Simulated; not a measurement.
Computed results, one entry a study.

### 1T-BiSCl monolayer in a perpendicular field

The cell holds 3 atoms: 1 Cl, 1 Bi and 1 S. Its edges and angles: a = 3.951 Å, b = 3.951 Å, c = 21.218 Å, α = 90.0°, β = 90.0°, γ = 120.0°. Vacuum lies along c.

```yaml
method: plane-wave DFT, PBEsol-D3(BJ), built-in PAW (and 3 further levels or steps)
program: unnamed code
settings_of_one_run: cutoff 420 eV, 12×12×1 k-mesh, smearing width 0.05 eV, 1 layers, stack 1T-BiSCl monolayer
cost: 11 runs, 4.7 min in all on 2 threads of Arm Neoverse V2, shared host (the runs of this entry)
notes: The program’s warnings: xc potential rough in thin density. Semilocal functionals give gaps that are too small, and excitons are not included. The field series itself is without spin-orbit coupling.
gap_without_field: 1.82 eV
ionisation_energy_upper_face: 6.63 eV
electron_affinity_upper_face: 4.81 eV
step_between_the_vacuum_levels: -0.233 eV
equivalent_conductor_thickness_atoms_held: 4.71 Å
largest_split_over_2k_that_stays_linear_in_k_at_0p1_v_a: 1.10 eV Å
```

The induced dipole equals that of a perfect conductor 4.71 Å thick, while the outer atoms lie 3.22 Å apart; an out-of-plane ε follows only once a thickness t is chosen, by 1 − 1/ε = 4.71 Å / t. The two faces differ: the vacuum level above lies 0.23 eV lower than the one below.

## 1T-TaO2 monolayer in a perpendicular field

The cell holds 3 atoms: 2 O and 1 Ta. Its edges and angles: a = 3.033 Å, b = 3.033 Å, c = 20.247 Å, α = 90.0°, β = 90.0°, γ = 120.0°. Vacuum lies along c.

```xyz
3
Lattice="3.0325 0.0000 0.0000 -1.5163 2.6262 0.0000 0.0000 0.0000 20.2473" Properties=species:S:1:pos:R:3
O     1.5163    0.8754    9.0000
Ta    0.0000    0.0000   10.1236
O     0.0000    1.7508   11.2473
```

```yaml
method: plane-wave DFT, PBE-D3(BJ), built-in PAW (and 2 further levels or steps)
program: unnamed code
settings_of_one_run: cutoff 420 eV, 18×18×1 k-mesh, smearing width 0.05 eV, 1 layers, stack 1T-TaO2 monolayer
cost: 10 runs, 3 min in all on 2 threads of Arm Neoverse V2, shared host (the runs of this entry)
notes: The program’s warnings: xc potential rough in thin density. There is no gap over 0.03 eV, with or without the field. The first relaxation ran with spin and lost its moment, and the later runs have none; other magnetic states were not tried. Spin-orbit coupling is left out, which matters for the bands of elements this heavy.
gap_without_field: none
work_function_upper_face: 5.09 eV
equivalent_conductor_thickness_atoms_held: 3.21 Å
equivalent_conductor_thickness_atoms_relaxed: 3.48 Å
```

The induced dipole equals that of a perfect conductor 3.21 Å thick, while the outer atoms lie 2.25 Å apart. Letting the atoms follow the field adds 0.26 Å to the equivalent conductor thickness: the ionic part of the response.

[Logs are printed without paths, hosts, clocks, repeated set-up lines and the standing remarks that a program may print on its own settings, such as how far it seeks lower states.]

[Hosts, paths, dates, database ids (printed as entryN), source tags and the programs' standing remarks are cut or masked in the printed files.]

[Maps of the electrostatic potential energy from the program leave out the sawtooth potential of an applied field or a dipole correction, so their vacuum need not be flat; planar profiles and work functions include it.]
